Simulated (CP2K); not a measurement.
## NEXAFS of hydroxyacetaldehyde from linear-response TDDFT

Wanted: line positions and strengths at the C K and O K edges of hydroxyacetaldehyde.

Program: CP2K 2026.2. Level of theory: linear-response TDDFT with core-valence separation, all-electron GAPW. Results are calculated unless marked as measured.

Report form: the programs' logs are mostly left out.

## Step 1: Starting point

Bond lengths: O1–C2 1.228 Å, C2–C3 1.511 Å, C3–O4 1.416 Å, C2–H5 1.103 Å, C3–H6 1.093 Å, C3–H7 1.094 Å, O4–H8 0.975 Å. Angles: O1–C2–C3 123.5°, O1–C2–H5 121.1°, C3–C2–H5 115.4°, C2–C3–O4 110.7°, C2–C3–H6 108.5°, C2–C3–H7 110.2°, O4–C3–H6 108.9°, O4–C3–H7 109.5°, H6–C3–H7 108.9°, C3–O4–H8 106.9°.

## Step 2: Geometry

The start structure is a rough guess, built from the bonding pattern.

Contents of run.inp:

```
&GLOBAL
  PROJECT mol
  RUN_TYPE GEO_OPT
  PRINT_LEVEL LOW
  PREFERRED_DIAG_LIBRARY SCALAPACK
&END GLOBAL
&MOTION
  &GEO_OPT
    OPTIMIZER BFGS
    MAX_ITER 60
    MAX_FORCE 6.0E-4
    MAX_DR 6.0E-3
    RMS_DR 3.0E-3
  &END GEO_OPT
&END MOTION
&FORCE_EVAL
  &DFT
    BASIS_SET_FILE_NAME BASIS_MOLOPT_UZH
    POTENTIAL_FILE_NAME POTENTIAL_UZH
    CHARGE 0
    &MGRID
      CUTOFF 320
      REL_CUTOFF 40
    &END MGRID
    &SCF
      EPS_SCF 1.0E-6
      MAX_SCF 60
    &END SCF
    &XC
      &XC_FUNCTIONAL PBE
      &END XC_FUNCTIONAL
    &END XC
  &END DFT
  &SUBSYS
    &CELL
      ABC 11 11 11
      PERIODIC XYZ
    &END CELL
    &TOPOLOGY
      &CENTER_COORDINATES
      &END CENTER_COORDINATES
    &END TOPOLOGY
    &COORD
      O    -1.896500    0.438200   -0.398900
      C    -0.998700   -0.201900    0.140900
      C     0.420600    0.300000    0.272300
      O     1.318700   -0.547600   -0.421100
      H    -1.188900   -1.200300    0.569900
      H     0.688100    0.309000    1.332300
      H     0.499700    1.317000   -0.122400
      H     1.156900   -0.414400   -1.373000
    &END COORD
    &KIND O
      BASIS_SET TZV2P-MOLOPT-PBE-GTH-q6
      POTENTIAL GTH-PBE-q6
    &END KIND
    &KIND C
      BASIS_SET TZV2P-MOLOPT-PBE-GTH-q4
      POTENTIAL GTH-PBE-q4
    &END KIND
    &KIND H
      BASIS_SET TZV2P-MOLOPT-PBE-GTH-q1
      POTENTIAL GTH-PBE-q1
    &END KIND
  &END SUBSYS
&END FORCE_EVAL
```

Launch:

```console
> OMP_NUM_THREADS=2 cp2k.psmp -i run.inp -o run.out
```

Run time: 2.4 min. Hardware: 2 threads of Arm Neoverse V2, shared host; peak memory 0.73 GiB.

The optimisation converged. Bond lengths (Å): O1–C2 1.219, C2–C3 1.516, C3–O4 1.436, O–H 0.973, C–H 1.100 to 1.118.

## Step 3: C K edge, PBEh(45%), aug-cc-pVDZ

One atom of each bonding pattern is excited: C2 (bonded to C, O and H) and C3 (bonded to C, O and 2 H).

Contents of run.inp:

```
&GLOBAL
  PROJECT mol
  RUN_TYPE ENERGY
  PRINT_LEVEL LOW
  PREFERRED_DIAG_LIBRARY SCALAPACK
&END GLOBAL
&FORCE_EVAL
  &DFT
    BASIS_SET_FILE_NAME EMSL_BASIS_SETS
    POTENTIAL_FILE_NAME POTENTIAL
    AUTO_BASIS RI_XAS MEDIUM
    CHARGE 0
    &MGRID
      CUTOFF 300
      REL_CUTOFF 50
      NGRIDS 5
    &END MGRID
    &QS
      METHOD GAPW
    &END QS
    &POISSON
      PERIODIC NONE
      PSOLVER WAVELET
    &END POISSON
    &SCF
      SCF_GUESS ATOMIC
      EPS_SCF 1.0E-07
      MAX_SCF 60
    &END SCF
    &XC
      &XC_FUNCTIONAL
        &HYB_GGA_XC_PBEH
          _BETA 0.45
        &END HYB_GGA_XC_PBEH
      &END XC_FUNCTIONAL
      &HF
        FRACTION 0.45
        &MEMORY
          MAX_MEMORY 4800
        &END MEMORY
      &END HF
    &END XC
    &XAS_TDP
      &DONOR_STATES
        DEFINE_EXCITED BY_INDEX
        ATOM_LIST 2 3
        STATE_TYPES 1s 1s
        N_SEARCH 4
        LOCALIZE
      &END DONOR_STATES
      TAMM_DANCOFF T
      N_EXCITED 30
      GRID C 150 200
      &KERNEL
        RI_REGION 3
        &XC_FUNCTIONAL
          &HYB_GGA_XC_PBEH
            _BETA 0.45
          &END HYB_GGA_XC_PBEH
        &END XC_FUNCTIONAL
        &EXACT_EXCHANGE
          FRACTION 0.45
        &END EXACT_EXCHANGE
      &END KERNEL
    &END XAS_TDP
    &LOCALIZE
    &END LOCALIZE
  &END DFT
  &SUBSYS
    &CELL
      ABC 12 12 12
      PERIODIC NONE
    &END CELL
    &TOPOLOGY
      &CENTER_COORDINATES
      &END CENTER_COORDINATES
    &END TOPOLOGY
    &COORD
      O    -1.911628    0.443947   -0.375577
      C    -1.000139   -0.186526    0.133066
      C     0.413180    0.343720    0.275857
      O     1.309319   -0.569583   -0.376679
      H    -1.139950   -1.243775    0.468709
      H     0.707211    0.355792    1.336243
      H     0.475516    1.365946   -0.127556
      H     1.146491   -0.509521   -1.334063
    &END COORD
    &KIND O
      BASIS_SET aug-cc-pVDZ
      POTENTIAL ALL
    &END KIND
    &KIND C
      BASIS_SET aug-cc-pVDZ
      POTENTIAL ALL
    &END KIND
    &KIND H
      BASIS_SET aug-cc-pVDZ
      POTENTIAL ALL
    &END KIND
  &END SUBSYS
&END FORCE_EVAL
```

The job ended after 42 s (2 threads; peak memory 1.3 GiB; 71 s of CPU time).

128 basis functions. The leading line of an atom is its first one with 35 % of the strongest within 2.5 eV of its lowest line over the strength cut. The first lines with a strength over 0.0015, states within 0.01 eV together:

```csv
atom,energy (eV),states,"strength, one atom"
"C2 (bonded to C, O and H)",281.40,1,0.0682
,286.75,1,0.0148
,287.25,1,0.0038
,287.59,1,0.0024
,288.57,1,0.0020
,288.96,1,0.0053
,289.37,2,0.0042
"C3 (bonded to C, O and 2 H)",283.60,1,0.0071
,285.49,1,0.0163
,285.91,1,0.0191
,286.36,1,0.0170
,286.72,1,0.0112
,287.33,1,0.0116
,287.75,1,0.0028
```

On this uncorrected scale the thresholds (GW2X ionisation energy less its shift, from the run below) lie at C2 288.8 and C3 287.8 eV; lines above them are discretised continuum.

Broadened with Gaussians of full width 0.5 eV, alike atoms added (oscillator strength per eV; rows of zeros left out):

```csv
E (eV),sum,C2,C3
280.75,0.001,0.001,0.000
281.00,0.022,0.022,0.000
281.25,0.101,0.101,0.000
281.50,0.114,0.114,0.000
281.75,0.032,0.032,0.000
282.00,0.002,0.002,0.000
283.25,0.003,0.000,0.003
283.50,0.012,0.000,0.012
283.75,0.010,0.000,0.010
284.00,0.002,0.000,0.002
285.00,0.002,0.000,0.002
285.25,0.017,0.000,0.017
285.50,0.036,0.000,0.036
285.75,0.042,0.000,0.042
286.00,0.042,0.000,0.042
286.25,0.041,0.002,0.040
286.50,0.052,0.014,0.039
286.75,0.056,0.028,0.027
287.00,0.034,0.018,0.016
287.25,0.032,0.010,0.021
287.50,0.027,0.008,0.020
287.75,0.025,0.005,0.020
288.00,0.042,0.003,0.038
288.25,0.039,0.003,0.037
288.50,0.046,0.005,0.042
288.75,0.061,0.009,0.053
289.00,0.057,0.013,0.044
289.25,0.051,0.017,0.034
289.50,0.035,0.023,0.012
289.75,0.023,0.019,0.004
290.00,0.027,0.018,0.009
290.25,0.025,0.011,0.014
290.50,0.022,0.011,0.011
290.75,0.029,0.023,0.006
291.00,0.026,0.021,0.005
291.25,0.022,0.018,0.005
291.50,0.022,0.019,0.003
291.75,0.020,0.016,0.003
292.00,0.015,0.012,0.003
292.25,0.018,0.016,0.002
292.50,0.025,0.020,0.005
292.75,0.021,0.013,0.008
293.00,0.019,0.010,0.008
293.25,0.030,0.007,0.023
293.50,0.036,0.008,0.028
293.75,0.025,0.009,0.016
294.00,0.040,0.006,0.034
294.25,0.047,0.005,0.042
294.50,0.050,0.021,0.029
294.75,0.058,0.034,0.024
295.00,0.036,0.015,0.021
```

## Step 4: GW2X correction, C K edge

Changed: GW2X switched on. The orbitals of the earlier run with this functional and basis are copied in, so most of the SCF is skipped.

Changes to run.inp since step 3:

```diff
@@ -25,3 +25,3 @@
     &SCF
-      SCF_GUESS ATOMIC
+      SCF_GUESS RESTART
       EPS_SCF 1.0E-07
@@ -64,2 +64,4 @@
       &END KERNEL
+      &GW2X
+      &END GW2X
     &END XAS_TDP
```

The job ended after 14 s (2 threads; peak memory 1.2 GiB).

The closing ENERGY line (-227.788 Ha) differs from the SCF total energy (-228.827 Ha); it is printed after the GW2X step and isn't used here.

Against PBEh(45%) in aug-cc-pVDZ, the leading lines move by +7.01 eV (C2, to 288.41) and +6.53 eV (C3, to 290.13).

```
atom  GW2X shift (eV)  core ionisation energy (eV)  leading line (eV)  term value (eV)
  C2             7.01                       295.83             288.41             7.42
  C3             6.53                       294.37             290.13             4.24
```

## Step 5: O K edge, PBEh(45%), aug-cc-pVDZ

One atom of each bonding pattern is excited: O1 (bonded to C) and O4 (bonded to C and H).

Changes to run.inp since step 4:

```diff
@@ -45,3 +45,3 @@
         DEFINE_EXCITED BY_INDEX
-        ATOM_LIST 2 3
+        ATOM_LIST 1 4
         STATE_TYPES 1s 1s
@@ -52,3 +52,3 @@
       N_EXCITED 30
-      GRID C 150 200
+      GRID O 150 200
       &KERNEL
@@ -64,4 +64,2 @@
       &END KERNEL
-      &GW2X
-      &END GW2X
     &END XAS_TDP
```

The job ended after 12 s (2 threads; peak memory 1.2 GiB; 20 s of CPU time).

128 basis functions. The leading line of an atom is its first one with 35 % of the strongest within 2.5 eV of its lowest line over the strength cut. The first lines with a strength over 0.0015, states within 0.01 eV together:

```csv
atom,energy (eV),states,"strength, one atom"
O1 (bonded to C),526.27,1,0.0473
,533.48,1,0.0033
,534.09,1,0.0035
,534.97,1,0.0023
,535.62,1,0.0071
,535.87,1,0.0034
,535.91,1,0.0019
O4 (bonded to C and H),529.82,1,0.0143
,530.95,1,0.0246
,532.52,1,0.0038
,532.75,1,0.0071
,532.91,1,0.0070
,533.57,1,0.0078
,533.66,1,0.0054
```

On this uncorrected scale the thresholds (GW2X ionisation energy less its shift, from the run below) lie at O1 533.5 and O4 533.9 eV; lines above them are discretised continuum.

Broadened with Gaussians of full width 0.5 eV, alike atoms added (oscillator strength per eV; rows of zeros left out):

```csv
E (eV),sum,O1,O4
525.75,0.005,0.005,0.000
526.00,0.040,0.040,0.000
526.25,0.088,0.088,0.000
526.50,0.049,0.049,0.000
526.75,0.007,0.007,0.000
529.25,0.001,0.000,0.001
529.50,0.009,0.000,0.009
529.75,0.025,0.000,0.025
530.00,0.019,0.000,0.019
530.25,0.004,0.000,0.004
530.50,0.005,0.000,0.005
530.75,0.030,0.000,0.030
531.00,0.044,0.000,0.044
531.25,0.017,0.000,0.017
531.50,0.002,0.000,0.002
531.75,0.001,0.001,0.000
532.00,0.002,0.001,0.000
532.25,0.005,0.001,0.004
532.50,0.017,0.001,0.016
532.75,0.029,0.002,0.027
533.00,0.022,0.002,0.020
533.25,0.015,0.004,0.011
533.50,0.029,0.007,0.022
533.75,0.026,0.006,0.020
534.00,0.020,0.010,0.011
534.25,0.027,0.008,0.019
534.50,0.023,0.003,0.020
534.75,0.020,0.005,0.015
535.00,0.024,0.006,0.018
535.25,0.020,0.008,0.012
535.50,0.022,0.015,0.007
535.75,0.025,0.019,0.006
536.00,0.018,0.012,0.006
536.25,0.015,0.009,0.007
536.50,0.016,0.010,0.007
536.75,0.016,0.011,0.005
537.00,0.016,0.011,0.005
537.25,0.018,0.009,0.009
537.50,0.015,0.007,0.007
537.75,0.017,0.013,0.004
538.00,0.019,0.015,0.004
538.25,0.014,0.010,0.004
538.50,0.009,0.007,0.003
538.75,0.007,0.005,0.002
539.00,0.006,0.002,0.004
539.25,0.008,0.000,0.007
539.50,0.009,0.001,0.008
539.75,0.010,0.005,0.004
540.00,0.014,0.011,0.002
```

## Step 6: GW2X correction, O K edge

Changed: GW2X switched on. The orbitals of the earlier run with this functional and basis are copied in, so most of the SCF is skipped.

Changes to run.inp since step 5:

```diff
@@ -64,2 +64,4 @@
       &END KERNEL
+      &GW2X
+      &END GW2X
     &END XAS_TDP
```

Run time: 13 s. Hardware: 2 threads; peak memory 1.2 GiB.

The closing ENERGY line (-227.788 Ha) differs from the SCF total energy (-228.827 Ha); it is printed after the GW2X step and isn't used here.

Against PBEh(45%) in aug-cc-pVDZ, the leading lines move by +5.08 eV (O1, to 531.35) and +5.43 eV (O4, to 535.25).

```csv
atom,GW2X shift (eV),core ionisation energy (eV),leading line (eV),term value (eV)
O1,5.08,538.61,531.35,7.26
O4,5.43,539.31,535.25,4.06
```

## Step 7: Another functional, C K edge

Changed: functional from PBEh(45%) to PBE.

Changes to run.inp since step 3:

```diff
@@ -31,12 +31,5 @@
       &XC_FUNCTIONAL
-        &HYB_GGA_XC_PBEH
-          _BETA 0.45
-        &END HYB_GGA_XC_PBEH
+        &PBE
+        &END PBE
       &END XC_FUNCTIONAL
-      &HF
-        FRACTION 0.45
-        &MEMORY
-          MAX_MEMORY 4800
-        &END MEMORY
-      &END HF
     &END XC
@@ -56,9 +49,5 @@
         &XC_FUNCTIONAL
-          &HYB_GGA_XC_PBEH
-            _BETA 0.45
-          &END HYB_GGA_XC_PBEH
+          &PBE
+          &END PBE
         &END XC_FUNCTIONAL
-        &EXACT_EXCHANGE
-          FRACTION 0.45
-        &END EXACT_EXCHANGE
       &END KERNEL
```

It took 30 s on 2 threads; peak memory 0.98 GiB.

Against PBEh(45%) in aug-cc-pVDZ, the leading lines move by -11.73 eV (C2, to 269.67) and -13.09 eV (C3, to 270.51); the strength of C2's goes from 0.0682 to 0.0364. The next line of C2 over the strength cut lies 1.65 eV higher, against 5.35.

## Step 8: Another basis, C K edge

Changed: basis from aug-cc-pVDZ to aug-pc-1.

Changes to run.inp since step 3:

```diff
@@ -88,3 +88,3 @@
     &KIND O
-      BASIS_SET aug-cc-pVDZ
+      BASIS_SET aug-pc-1
       POTENTIAL ALL
@@ -92,3 +92,3 @@
     &KIND C
-      BASIS_SET aug-cc-pVDZ
+      BASIS_SET aug-pc-1
       POTENTIAL ALL
@@ -96,3 +96,3 @@
     &KIND H
-      BASIS_SET aug-cc-pVDZ
+      BASIS_SET aug-pc-1
       POTENTIAL ALL
```

Run time: 40 s. Hardware: 2 threads; peak memory 1.3 GiB; 67 s of CPU time.

Against PBEh(45%) in aug-cc-pVDZ, the leading lines move by -0.27 eV (C2, to 281.13) and -0.26 eV (C3, to 283.34); the strength of C2's goes from 0.0682 to 0.0717.

```csv
atom,energy (eV),states,"strength, one atom"
"C2 (bonded to C, O and H)",281.13,1,0.0717
,286.49,1,0.0147
,286.98,1,0.0041
,287.29,1,0.0025
"C3 (bonded to C, O and 2 H)",283.34,1,0.0076
,285.23,1,0.0165
,285.65,1,0.0195
,286.09,1,0.0173
```

## Step 9: Another basis, O K edge

Changed: basis from aug-cc-pVDZ to 6-31G*.

Changes to run.inp since step 5:

```diff
@@ -25,3 +25,3 @@
     &SCF
-      SCF_GUESS RESTART
+      SCF_GUESS ATOMIC
       EPS_SCF 1.0E-07
@@ -88,3 +88,3 @@
     &KIND O
-      BASIS_SET aug-cc-pVDZ
+      BASIS_SET 6-31G*
       POTENTIAL ALL
@@ -92,3 +92,3 @@
     &KIND C
-      BASIS_SET aug-cc-pVDZ
+      BASIS_SET 6-31G*
       POTENTIAL ALL
@@ -96,3 +96,3 @@
     &KIND H
-      BASIS_SET aug-cc-pVDZ
+      BASIS_SET 6-31G*
       POTENTIAL ALL
```

Wall time 24 s (2 threads); peak memory 1 GiB.

Against PBEh(45%) in aug-cc-pVDZ, the leading lines move by -0.03 eV (O1, to 526.24) and -0.04 eV (O4, to 529.78). The next line of O1 over the strength cut lies 8.53 eV higher, against 7.21.

```csv
atom,energy (eV),states,"strength, one atom"
O1 (bonded to C),526.24,1,0.0473
,534.77,1,0.0060
,535.17,1,0.0133
,537.96,1,0.0094
O4 (bonded to C and H),529.78,1,0.0172
,531.38,1,0.0352
,533.52,1,0.0258
,535.38,1,0.0022
```

## Step 10: The C K edge level by level

```
           level  exact exchange (%)  C2 (eV)  C3 (eV)
             PBE                   0   269.67   270.51
       PBEh(45%)                  45   281.40   283.60
PBEh(45%) + GW2X                  45   288.41   290.13
```

Leading lines.

## Step 11: The O K edge level by level

```
           level  exact exchange (%)  O1 (eV)  O4 (eV)
       PBEh(45%)                  45   526.27   529.82
PBEh(45%) + GW2X                  45   531.35   535.25
```

Leading lines.

## Step 12: What came out

```
C 1s ionisation energy, PBEh(45%) + GW2X  : C2 295.83 and C3 294.37 eV
O 1s ionisation energy, PBEh(45%) + GW2X  : O1 538.61 and O4 539.31 eV
C K edge, leading lines, PBEh(45%) + GW2X : C2 288.41 eV and C3 290.13 eV
O K edge, leading lines, PBEh(45%) + GW2X : O1 531.35 eV and O4 535.25 eV
```

In words: At the C K edge the leading line of C2 moves from 269.7 eV (PBE) to 281.4 eV (PBEh(45%)); with GW2X it lies at 288.4 eV (PBEh(45%)). At PBEh(45%) + GW2X the leading lines run from C2 (bonded to C, O and H) to C3 (bonded to C, O and 2 H) over 1.72 eV. At PBEh(45%) + GW2X the leading lines run from O1 (bonded to C) to O4 (bonded to C and H) over 3.90 eV. Lines are vertical, at one geometry, with no vibrational structure. GW2X ionisation energies and lines can be off by 1 to 2 eV either way, and a good line position may hide errors that cancel. These values hold no scalar relativity, about 0.1 eV for C 1s. Rydberg lines, and the discretised continuum above threshold, depend on the basis and the box.

[Logs are printed without paths, hosts, clocks, repeated set-up lines and the standing remarks that a program may print on its own settings, such as how far it seeks lower states.]

[Hosts, paths, dates, database ids (printed as entryN), source tags and the programs' standing remarks are cut or masked in the printed files.]
